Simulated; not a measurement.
## What SnI2 (model cell, started as fluorite) distorts into

Which phase does SnI2 (model cell, started as fluorite) fall into along its unstable mode, and how much energy does it gain?

Main program and level: unnamed code; DFT r2SCAN, scalar-relativistic, plane waves, PAW.

The structure was built from a prototype and need not be the compound's stable phase.

**1. Set-up**

The structure is cubic, space group Fm-3m (No. 225). Conventional cell: a = 7.829 Å, b = 7.829 Å, c = 7.829 Å, α = 90.00°, β = 90.00°, γ = 90.00°. Nearest to Sn lie 8 I at 3.39 Å. Nearest to I lie 4 Sn at 3.39 Å. Farther neighbours and most contacts between anions are not listed.

**2. The dispersion**

The cell comes from relaxations at this level that are not shown. Stability and thermal properties need the whole zone. Linear response on a 2×2×2 q mesh gives force constants as far as a supercell of that size would, and the tensors from the zone-centre run are typed in so that the long-range dipole term is interpolated apart.

The input, input.yaml:

```yaml
crystal:
  lattice:
    - [0.0, 3.9145805793, 3.9145805793]
    - [3.9145805793, 0.0, 3.9145805793]
    - [3.9145805793, 3.9145805793, 0.0]
  atoms:
    - { symbol: Sn, position: [0.0, 0.0, 0.0] }
    - { symbol: I, position: [0.25, 0.25, 0.25] }
    - { symbol: I, position: [0.75, 0.75, 0.75] }
kpoints:
  mp_grid: { grid: [8, 8, 8] }
hamiltonian:
  xc: r2scan
scf:
  occupations: { method: fixed }
output:
  eigenvalues: true
phonons:
  method: dfpt
  qmesh: [2, 2, 2]
  temperatures: { t_max: 1000, t_step: 50 }
  qpath:
    path:
      - [[0.0, 0.0, 0.0], [0.5, 0.0, 0.5], [0.625, 0.25, 0.625]]
      - [[0.375, 0.375, 0.75], [0.0, 0.0, 0.0], [0.5, 0.5, 0.5], [0.5, 0.25, 0.75], [0.5, 0.0, 0.5]]
    npoints: 10
  non_analytic_term:
    high_frequency_dielectric_tensor: [[7.5828, 0.0, 0.0], [0.0, 7.5828, 0.0], [0.0, 0.0, 7.5828]]
    born_effective_charges:
      - { species: Sn, tensor: [[4.5453, 0.0, 0.0], [0.0, 4.5453, 0.0], [0.0, 0.0, 4.5453]] }
      - { species: I, tensor: [[-2.2726, 0.0, 0.0], [0.0, -2.2726, 0.0], [0.0, 0.0, -2.2726]] }
      - { species: I, tensor: [[-2.2726, 0.0, 0.0], [0.0, -2.2726, 0.0], [0.0, 0.0, -2.2726]] }
    source: "zone-centre run at this cell"
```

Command:

```console
$ dft run input.yaml --threads 4 --pin off --max-ram 7168MiB --backend cpu --events-out ev --progress --plain --runs-dir out
```

Numbers of over 12 decimals in the logs are rounded to 6 here.

Log:

```text
Warning: phonons: the dynamical matrix that this run interpolates holds no multipole term above the dipole-dipole one, and a site of this crystal is no centre of inversion, so its interpolated transverse optical and acoustic branches and sound speeds can stay off near Gamma, and the density of states and the thermodynamics with them. What a run solves at a wave vector of phonons.qpoints, Gamma apart, where the deck admits one, is free of this, and under fd what a larger phonons.supercell samples
Engine: dft, aarch64-unknown-linux-gnu
Pseudopotentials: kind: paw
Pseudopotential: Sn, paw, valence charge 14, recommended cutoff 500 eV (meta_gga), Sn.paw
Pseudopotential: I, paw, valence charge 17, recommended cutoff 500 eV (meta_gga), I.paw
Functional definition: r2SCAN
  parameter k0 = 0.174
  parameter k1 = 0.065
  parameter a1 = 4.9479
  exchange = r2scan_x(k0 = k0, k1 = k1, a1 = a1)
  correlation = r2scan_c
Crystal: 3 atoms, lattice volume = 119.974 Å³
Basis set: ecut = 500 eV, 3071 PW (Γ), exchange–correlation on 225×225×225 points (125 copies of the dense FFT grid, shifted against one another)
Bands: 29, of which v1, the nominal top of the filled ones, is band 24 counted from 1 (23 counted from 0)
Symmetry: 48 space group operations
k-points: 95 of 512 (irreducible under 4 space group operations, time reversal used)
Non-local potential: Sn, projectors of the file, l = 0: 2, l = 1: 2, l = 2: 2, l = 3: 2
Non-local potential: I, projectors of the file, l = 0: 2, l = 1: 2, l = 2: 2, l = 3: 2
PAW form: soft (Blöchl's): semilocal exchange-correlation on the pseudo side does not see the compensation charge
PAW frozen core: Sn, regenerated for the run's functional (the file was generated under x = pbe(κ = 0.804, μ = 0.219515), c = pbe(β = 0.066725))
PAW frozen core: I, regenerated for the run's functional (the file was generated under x = pbe(κ = 0.804, μ = 0.219515), c = pbe(β = 0.066725))
PAW one-centre angular grid: Sn, 590 points (default); XC on 249 of its mesh's 2787 points in the sphere
PAW one-centre angular grid: I, 590 points (default); XC on 160 Gauss nodes
Initial density: superposition of atomic densities (neutral atoms: chi_scale 0, normalization atom), corrected by the library's trained network
Initial wavefunctions: pseudopotential atomic-orbital guess
Functional: x = r2scan, c = r2scan; τ floored in thin density (d = 2e-4 eV/Å³)
SCF iter   1: F=—  HF=-21095.790475 eV  |F-HF|=—  |Δ(HF+E_count)|=         —  Δρ=2.59e-3  dr2=8.80e-3  dr2_τ=1.65e-3  ethr=1.77e-3  ⟨swp⟩=5.1  Hψ=10225  notcnv=0  defer=236
preconditioner: auto → Resta (q_TF=auto, 2.342 Å⁻¹)  ε∞=3.4  [insulator: Δε(μ)=1.773 eV  Ē_g=9.259 eV  n_scr=26 (ndim 8)  ℏωp=14.4 eV  f_vac=0.129  ε∞_Penn≈3.4]
SCF iter   2: F=—  HF=-21095.797141 eV  |F-HF|=—  |Δ(HF+E_count)|=   6.67e-3  Δρ=1.38e-3  dr2=3.10e-3  dr2_τ=3.49e-5  ethr=1.83e-5  ⟨swp⟩=2.5  Hψ=5109  notcnv=0  defer=264
SCF iter   3: F=—  HF=-21095.797406 eV  |F-HF|=—  |Δ(HF+E_count)|=   2.65e-4  Δρ=4.38e-4  dr2=1.79e-4  dr2_τ=1.26e-5  ethr=6.46e-6  ⟨swp⟩=2.9  Hψ=5299  notcnv=0  defer=264
SCF iter   4: F=—  HF=-21095.797337 eV  |F-HF|=—  |Δ(HF+E_count)|=   6.89e-5  Δρ=1.83e-4  dr2=4.28e-5  dr2_τ=6.63e-7  ethr=3.73e-7  ⟨swp⟩=2.0  Hψ=4940  notcnv=0  defer=264
SCF iter   5: F=—  HF=-21095.797365 eV  |F-HF|=—  |Δ(HF+E_count)|=   2.79e-5  Δρ=4.55e-5  dr2=5.44e-6  dr2_τ=1.24e-7  ethr=8.92e-8  ⟨swp⟩=2.0  Hψ=4940  notcnv=0  defer=222
SCF iter   6: F=—  HF=-21095.797367 eV  |F-HF|=—  |Δ(HF+E_count)|=   1.83e-6  Δρ=1.77e-5  dr2=4.11e-7  dr2_τ=9.07e-9  ethr=1.13e-8  ⟨swp⟩=2.0  Hψ=3419  notcnv=0  defer=204
SCF iter   7: F=—  HF=-21095.797392 eV  |F-HF|=—  |Δ(HF+E_count)|=   2.50e-5  Δρ=6.39e-6  dr2=3.79e-8  dr2_τ=1.30e-9  ethr=8.55e-10  ⟨swp⟩=2.0  Hψ=4967  notcnv=0  defer=178
SCF iter   8: F=—  HF=-21095.797392 eV  |F-HF|=—  |Δ(HF+E_count)|=   8.57e-9  Δρ=9.45e-7  dr2=8.64e-10  dr2_τ=3.19e-11  ethr=7.90e-11  ⟨swp⟩=2.0  Hψ=4940  notcnv=0  defer=179
SCF iter   9: F=—  HF=-21095.797392 eV  |F-HF|=—  |Δ(HF+E_count)|=   1.70e-9  Δρ=3.91e-7  dr2=1.32e-10  dr2_τ=2.98e-12  ethr=1.80e-12  ⟨swp⟩=2.0  Hψ=3984  notcnv=0  defer=179
SCF iter  10: F=-21095.797392 eV  HF=-21095.797392 eV  |F-HF|=3.64e-12  |Δ(HF+E_count)|=  1.82e-11  Δρ=3.42e-8  dr2=1.52e-12  dr2_τ=1.62e-14  ethr=1.00e-12  ⟨swp⟩=13.8  Hψ=21017  notcnv=0
SCF 1 converged in 10 iterations: F = -21095.797392 eV  dr2 = 1.52e-12
  greatest PAW one-centre occupation: 0.999 electrons in one spin orbital (limit 2), on the I atom at site 2 (counted from 0), in its partial waves of l = 2
DFPT response loops at Γ: preconditioner auto → Resta (q_TF=auto, 2.342 Å⁻¹)  ε∞=5.8 (no band partly filled); β = 1.00, the filter's whole step (`scf.mixing.beta` (0.50) is not read by the response loops at its default; to damp them type it under 1.00, their step now; it binds the ground state too); Broyden in place of MSR1
NSCF: frozen V_eff on 29 k-points
NSCF: frozen V_eff on 300 k-points
DFPT response loops at q = (0, 0, -0.5) (fractional): mixed as the last ones told, above
NSCF: frozen V_eff on 190 k-points
DFPT response loops at q = (0, -0.5, -0.5) (fractional): mixed as the last ones told, above
SCF converged after 10 iterations
Free energy (F): -21095.797392 eV
Harris-Foulkes:  -21095.797392 eV  (|F-HF|=3.64e-12)
Internal energy: -21095.797392 eV  (E = F + TS)
E sigma→0 (E₀):  -21095.797392 eV
Fermi energy:    5.314861 eV
--- Per-component energies (eV) ---
  E_band       = -946.138602
  E_kinetic    = 560.010066
  E_local      = -5177.042949  (includes V_loc(G=0)·N_el)
  E_nonlocal   = -215.609226
  E_hartree    = 2727.675666
  E_xc         = -616.890847
  E_vxc        = -383.338453  (∫ρ·V_xc dr)
  E_paw        = -13830.086103  (= ΣΔE_a)
  E_vpaw       = -1208.211287  (= ΣTr[D̂ρ^β])
  E_aug_tail   = -0.000056  (compensation charges beyond the density's cutoff)
  E_vtau       = 22.701945  (kinetic-family band-sum trace: ∫τ·v_τ [+ j·A + Jᵃ·Aᵃ] dr)
  E_ewald      = -4544.735370
  E_core_change = 0.881426  (= ΣΔE_core)
  E_smearing   = -0.000000  (= −TS)
  E_closure    = -0.000000  (closes the sum)
  Σ components = -21095.797392   (vs F -21095.797392, Δ=0.00e0)
--- Band table (eV; the first three rows and the last of 95) ---
  k-point 0: bands = [... 20 lower, 2.9053, 3.9834, 3.9834, 3.9834, 7.3355, 7.3355, 7.3355, 11.5080, ... 1 higher]
  k-point 1: bands = [... 20 lower, 2.8858, 3.9244, 3.9244, 4.3767, 7.4195, 7.4674, 7.4674, 11.7608, ... 1 higher]
  k-point 2: bands = [... 20 lower, 2.8511, 3.7717, 3.7717, 4.8687, 7.8365, 7.8365, 7.9050, 12.3945, ... 1 higher]
  k-point 94: bands = [... 20 lower, 3.0162, 4.2197, 5.0943, 5.1618, 8.5562, 8.7356, 8.7356, 11.9649, ... 1 higher]
--- Phonons (Γ-DFPT): 2 representative perturbations + reference, on 95 of 512 k-points (Σ response iterations 16) ---
  k mesh reduced under 4 symmetry operations, with k and −k counted as one. Each operation leaves every solved perturbation unchanged. A smaller set is not considered because the functional reads the kinetic-energy density
  ASR residual: 2.103e-4 → 0.000e0 eV/Å²; symmetrization residual: 2.055e-4 eV/Å²
  ASR residual per site (eV/Å²): 2.10e-4 1.25e-4 1.25e-4
  Γ frequencies (cm⁻¹): -33.81 -33.81 -33.81 0.00 0.00 0.00 88.13 88.13 88.13
--- Phonons (arbitrary-q DFPT): 3 irreducible q on the 2×2×2 mesh ---
  q = [0.0000, 0.0000, 0.0000] (star 1, of the zone-centre solve; hermiticity 2.17e-4, symmetrization 1.32e-10): -33.81 -33.81 -33.81 -0.00 -0.00 0.00 88.13 88.13 88.13
  q = [0.0000, 0.0000, -0.5000] (star 4, 2 solved perturbations on 150 of 512 k-point pairs; hermiticity 5.51e-5, symmetrization 2.31e-11): -47.12 -47.12 43.38 53.37 53.37 73.09 73.09 79.34 81.15
  q = [0.0000, -0.5000, -0.5000] (star 3, 4 solved perturbations in 308 linear systems a pass and spin channel, the states on 95 of 512 k-point pairs; hermiticity 2.21e-5, symmetrization 4.78e-12): -52.31 -52.31 -37.66 11.23 11.23 78.31 78.31 100.15 102.20
  sum rule: each row above includes the acoustic sum rule's correction from the zone centre's row sums; it moved no ω² by more than (0.69 cm⁻¹)²
  mesh force constants: q→R imaginary residual 7.98e-17; ASR residual 2.103e-4 → 0.000e0 eV/Å²; symmetrization residual 1.776e-15 eV/Å²
  interpolated dispersion: 63 rows × 9 modes
  density of states and harmonic sums: on the 14×14×14 q-mesh, interpolated from the force constants of a 2×2×2 supercell (with the dipole–dipole term of supplied tensors)
  largest difference from the sums on the solved wave vectors: F 1.64e-1 eV, S 2.23e-4 and C_V 5.92e-5 eV/K
  zero-point energy: 0.026369 eV/cell   skipped modes (ω ≤ 0): 234, of them read as no rigid motion or as one in doubt: 231 (2.187e0 modes/cell left out, lowest -53.56 cm⁻¹)   left out of the sums: 2.43e-1 of the cell's modes: C_V's classical limit lies that fraction below 3 k_B per atom; for a crystal, a wire or a layer, F and S can be off by more, and a phonons.interpolated_qmesh denser along its periods is the remedy for the sampling
```

It took 10 min on 4 threads of Arm Neoverse V1, shared host; peak memory 4.6 GiB.

Reading the cycles: dr2 is the Hartree energy of the density residual (eV), the measure of convergence; HF is the Harris–Foulkes estimate of the energy, which meets the free energy F at convergence.

This step gave:

* gap on the k-mesh: 1.762 eV
* volume per atom: 39.99 Å³
* sum-rule residual before enforcement: 2.10e-4 eV/Å²
* lowest frequency on the path: -53.63 cm⁻¹
* point group: m-3m
* highest frequency on the path or at a solved wavevector: 112.6 cm⁻¹
* highest optical mode at the zone centre (no LO-TO term): 88.13 cm⁻¹
* lowest optical zone-centre mode: -33.81 cm⁻¹
* lowest mode on the q mesh (acoustic modes at Γ apart): -52.31 cm⁻¹

Frequencies (cm⁻¹) solved at each irreducible wavevector; negative means imaginary. Frequencies by wavevector, by row:

| q in reciprocal lattice units | star | mode 1 | mode 2 | mode 3 | mode 4 | mode 5 | mode 6 | mode 7 | mode 8 | mode 9 |
| --- | --- | --- | --- | --- | --- | --- | --- | --- | --- | --- |
| 0 0 0 | 1 | -33.8 | -33.8 | -33.8 | 0 | 0 | 0 | 88.1 | 88.1 | 88.1 |
| 0 0 -0.5 | 4 | -47.1 | -47.1 | 43.4 | 53.4 | 53.4 | 73.1 | 73.1 | 79.3 | 81.2 |
| 0 -0.5 -0.5 | 3 | -52.3 | -52.3 | -37.7 | 11.2 | 11.2 | 78.3 | 78.3 | 100.2 | 102.2 |

Interpolated from a 2×2×2 q mesh, with the LO-TO term (at Γ the limit along the path; where Γ stands inside the path, tables give the limit on arrival). Phonon branches along the path, in cm⁻¹:

| point | branch 1 | branch 2 | branch 3 | branch 4 | branch 5 | branch 6 | branch 7 | branch 8 | branch 9 |
| --- | --- | --- | --- | --- | --- | --- | --- | --- | --- |
| Γ | -34 | -34 | 0 | 0 | 0 | 88 | 88 | 88 | 113 |
| halfway | -50 | -50 | 19 | 19 | 58 | 66 | 84 | 84 | 109 |
| X | -52 | -52 | -38 | 11 | 11 | 78 | 78 | 100 | 102 |
| halfway | -51 | -47 | -35 | 18 | 18 | 78 | 79 | 94 | 101 |
| U | -48 | -30 | -28 | 30 | 31 | 76 | 79 | 80 | 97 |
| jump to K | -48 | -30 | -28 | 30 | 31 | 76 | 79 | 80 | 97 |
| halfway | -44 | -36 | 22 | 44 | 54 | 70 | 72 | 85 | 97 |
| Γ | -34 | -34 | 0 | 0 | 0 | 88 | 88 | 88 | 113 |
| halfway | -40 | -40 | 34 | 38 | 38 | 80 | 80 | 81 | 100 |
| L | -47 | -47 | 43 | 53 | 53 | 73 | 73 | 79 | 81 |
| halfway | -48 | -22 | 32 | 40 | 43 | 66 | 69 | 85 | 90 |
| W | -54 | -24 | -19 | 42 | 42 | 68 | 68 | 90 | 93 |
| halfway | -53 | -37 | -33 | -2 | 32 | 74 | 82 | 89 | 99 |
| X | -52 | -52 | -38 | 11 | 11 | 78 | 78 | 100 | 102 |

The phonon branches as a text plot (rows in cm⁻¹):

```
    109 |***********              *********
    102 |           *****        *         **                 ***
     95 |           *  * ********            *          ********
     88 |******   **    *       ***********   **    *********
     81 |  *   *****************  **      ***** ******      *****
     75 |   *   *      ******   **           ********        ***
     68 |    ***           * ****                  **********
     61 |      *            ****
     54 |    **              ** *              *****
     47 |       *           *  ***           **  * ***     *
     40 |   *              * **  *          ***** ********* *
     33 |                 ***     **       **         *    * *
     26 |  *     *      **   ***    *     **           *      *
     19 |    *****     *        **  *    **                    *
     12 | * *     *****    *      ****   *              *      **
      5 | **                         *  *                     *
     -2 |*                            **
     -9 |                                                   **
    -16 |                                              *** *
    -22 |         **       **                         *  ***
    -29 |                **  **                      *      **
    -36 |***        ******     *************        *         ***
    -43 |   *           *  *********        ****  **          *
    -50 |    **************                     *****************
         Γ           X  U|K            Γ         L        W     X
```

Symmetry leaves 3 wavevectors to solve. The lowest mode among them, the acoustic zeros apart, lies at q = (0, -0.5, -0.5) and is imaginary, 52.3i cm⁻¹, so the energy falls along it.

**3. The mode frozen in, largest atomic shift 0 Å**

The mode followed lies at q = (0, -0.5, -0.5) with frequency 52.3i cm⁻¹ and is 2-fold degenerate, the softest among the wavevectors solved. At small amplitude the distorted cell has space group no. 11 by a symmetry search on the positions. The undistorted cell that holds it gives the zero of energy on the same k mesh.

System of this step: SnI2 (model cell, started as fluorite). Symmetry: Fm-3m, No. 225, cubic system. The conventional cell has a = 7.829 Å, b = 7.829 Å, c = 7.829 Å, α = 90.00°, β = 90.00°, γ = 90.00°. Nearest to Sn lie 8 I at 3.39 Å. Nearest to I lie 4 Sn at 3.39 Å. Farther neighbours and most contacts between anions are not listed.

The input, input.yaml:

```yaml
crystal:
  lattice:
    - [0.0, -3.9145805793, -3.9145805793]
    - [0.0, 3.9145805793, -3.9145805793]
    - [7.8291611585, 0.0, 0.0]
  atoms:
    - { symbol: Sn, position: [0.0, 0.0, 0.0] }
    - { symbol: Sn, position: [0.5, 0.5, 0.5] }
    - { symbol: I, position: [0.0, 0.5, 0.75] }
    - { symbol: I, position: [0.5, 0.0, 0.25] }
    - { symbol: I, position: [1.0, 0.5, 0.25] }
    - { symbol: I, position: [0.5, 0.0, 0.75] }
kpoints:
  mp_grid: { grid: [4, 4, 4] }
hamiltonian:
  xc: r2scan
scf:
  occupations: { method: gaussian, width: 0.02 }
output:
  forces: true
  stress: true
  eigenvalues: true
```

Log:

```text
[...]
Crystal: 6 atoms, lattice volume = 239.947 Å³
Basis set: ecut = 500 eV, 6097 PW (Γ), exchange–correlation on 180×180×240 points (64 copies of the dense FFT grid, shifted against one another)
Bands: 58, of which v1, the nominal top of the filled ones, is band 48 counted from 1 (47 counted from 0)
Symmetry: 32 space group operations
[...]
k-points: 18 of 64
[...]
k-point 0: bands = [... 44 lower, 3.9840, 4.9573, 4.9573, 5.3160, 7.3356, 7.3356, 7.3356, 7.4349, ... 3 higher]
  k-point 1: bands = [... 44 lower, 4.1843, 4.8319, 4.8319, 4.8573, 7.1651, 7.2770, 7.6499, 7.6499, ... 3 higher]
  k-point 2: bands = [... 44 lower, 4.5307, 4.5307, 4.5307, 4.5307, 7.0762, 7.0762, 8.3915, 8.3915, ... 3 higher]
  k-point 17: bands = [... 44 lower, 5.0954, 5.0954, 5.1629, 5.1629, 8.5560, 8.5560, 8.7354, 8.7354, ... 3 higher]
[key lines of the parts left out:]
SCF converged after 7 iterations
Free energy (F): -42191.591315 eV
Fermi energy:    6.196001 eV
P = ⅓ Tr σ = 0.0045 GPa (0.045 kbar)
```

Wall time 8.9 s (4 threads); peak memory 1.2 GiB.

Numbers from this step:

- pressure: 0.004549 GPa
- gap on the k-mesh: 1.760 eV
- energy from the undistorted cell: 0 meV/atom

At this level the gap is 1.76 eV on the k-mesh of the self-consistent run, which can miss the band edges.

**4. The mode frozen in, largest atomic shift 0.45 Å**

The atoms are moved along the unstable eigenvector, the largest shift by 0.45 Å, with the cell fixed.

input.yaml, the sections that differ from step 3:

```yaml
crystal:
  lattice:
    - [0.0, -3.9145805793, -3.9145805793]
    - [0.0, 3.9145805793, -3.9145805793]
    - [7.8291611585, 0.0, 0.0]
  atoms:
    - { symbol: Sn, position: [0.0263420993, 0.0768986469, 0.0] }
    - { symbol: Sn, position: [0.4736579007, 0.4231013531, 0.5] }
    - { symbol: I, position: [0.0031577652, 0.490781757, 0.75] }
    - { symbol: I, position: [0.4968422348, 0.009218243, 0.25] }
    - { symbol: I, position: [1.0031577652, 0.490781757, 0.25] }
    - { symbol: I, position: [0.4968422348, 0.009218243, 0.75] }
# kpoints, hamiltonian, scf, output: as in step 3
```

Log:

```text
[...]
Crystal: 6 atoms, lattice volume = 239.947 Å³
Basis set: ecut = 500 eV, 6097 PW (Γ), exchange–correlation on 180×180×240 points (64 copies of the dense FFT grid, shifted against one another)
Bands: 58, of which v1, the nominal top of the filled ones, is band 48 counted from 1 (47 counted from 0)
Symmetry: 4 space group operations
[...]
k-points: 30 of 64
[...]
k-point 0: bands = [... 44 lower, 4.2916, 4.8916, 4.9532, 5.1596, 7.0917, 7.5787, 7.7884, 8.0047, ... 3 higher]
  k-point 1: bands = [... 44 lower, 4.3398, 4.7038, 4.7562, 4.8169, 7.4326, 7.6201, 7.7906, 7.9651, ... 3 higher]
  k-point 2: bands = [... 44 lower, 4.4401, 4.4401, 4.5542, 4.5542, 7.5577, 7.5577, 8.2602, 8.2603, ... 3 higher]
  k-point 29: bands = [... 44 lower, 4.9740, 4.9740, 5.0896, 5.0896, 8.3773, 8.3773, 9.1239, 9.1239, ... 3 higher]
[key lines of the parts left out:]
SCF converged after 7 iterations
Free energy (F): -42191.691585 eV
Fermi energy:    6.207435 eV
P = ⅓ Tr σ = 1.5091 GPa (15.091 kbar)
```

The job ended after 16 s (4 threads; peak memory 1.4 GiB; 61 s of CPU time).

Numbers from this step:

```
pressure                         : 1.509 GPa
gap on the k-mesh                : 1.748 eV
energy from the undistorted cell : -16.71 meV/atom
```

The energy, extrapolated to zero smearing, is -16.71 meV/atom against the undistorted cell.

The run ends at a pressure of 1.51 GPa, with forces up to 0.23 eV/Å.

**5. Energy along the mode, all amplitudes (two of the runs are shown above)**

An imaginary frequency means negative curvature, so the energy should fall and then rise again as anharmonic terms take over.

Numbers from this step:

- depth at the lowest point sampled: 16.71 meV/atom
- largest atomic shift at that point: 0.45 Å

Table of energy from the parent by largest atomic shift:

| largest atomic shift (Å) | energy from the parent (meV/atom) |
| --- | --- |
| 0.000 | 0 |
| 0.040 | -0.33 |
| 0.080 | -1.30 |
| 0.140 | -3.81 |
| 0.220 | -8.48 |
| 0.320 | -14.5 |
| 0.450 | -16.7 |
| 0.600 | -0.049 |

Displacement at unit largest shift by atom:

| atom | x (Å) | y (Å) | z (Å) | size |
| --- | --- | --- | --- | --- |
| Sn1 | 0.00 | 0.44 | -0.90 | 1.00 |
| Sn2 | 0.00 | -0.44 | 0.90 | 1.00 |
| I3 | 0.00 | -0.11 | 0.05 | 0.12 |
| I4 | 0.00 | 0.11 | -0.05 | 0.12 |
| I5 | 0.00 | -0.11 | 0.05 | 0.12 |
| I6 | 0.00 | 0.11 | -0.05 | 0.12 |

The lowest of the steps tried is at 0.45 Å, 16.7 meV/atom below the parent; the bottom of the well need not coincide with a step.

(Continued in part 2 of 2.)

[Logs are printed without paths, hosts, clocks, repeated set-up lines and the standing remarks that a program may print on its own settings, such as how far it seeks lower states.]

[Hosts, paths, dates, database ids (printed as entryN), source tags and the programs' standing remarks are cut or masked in the printed files.]
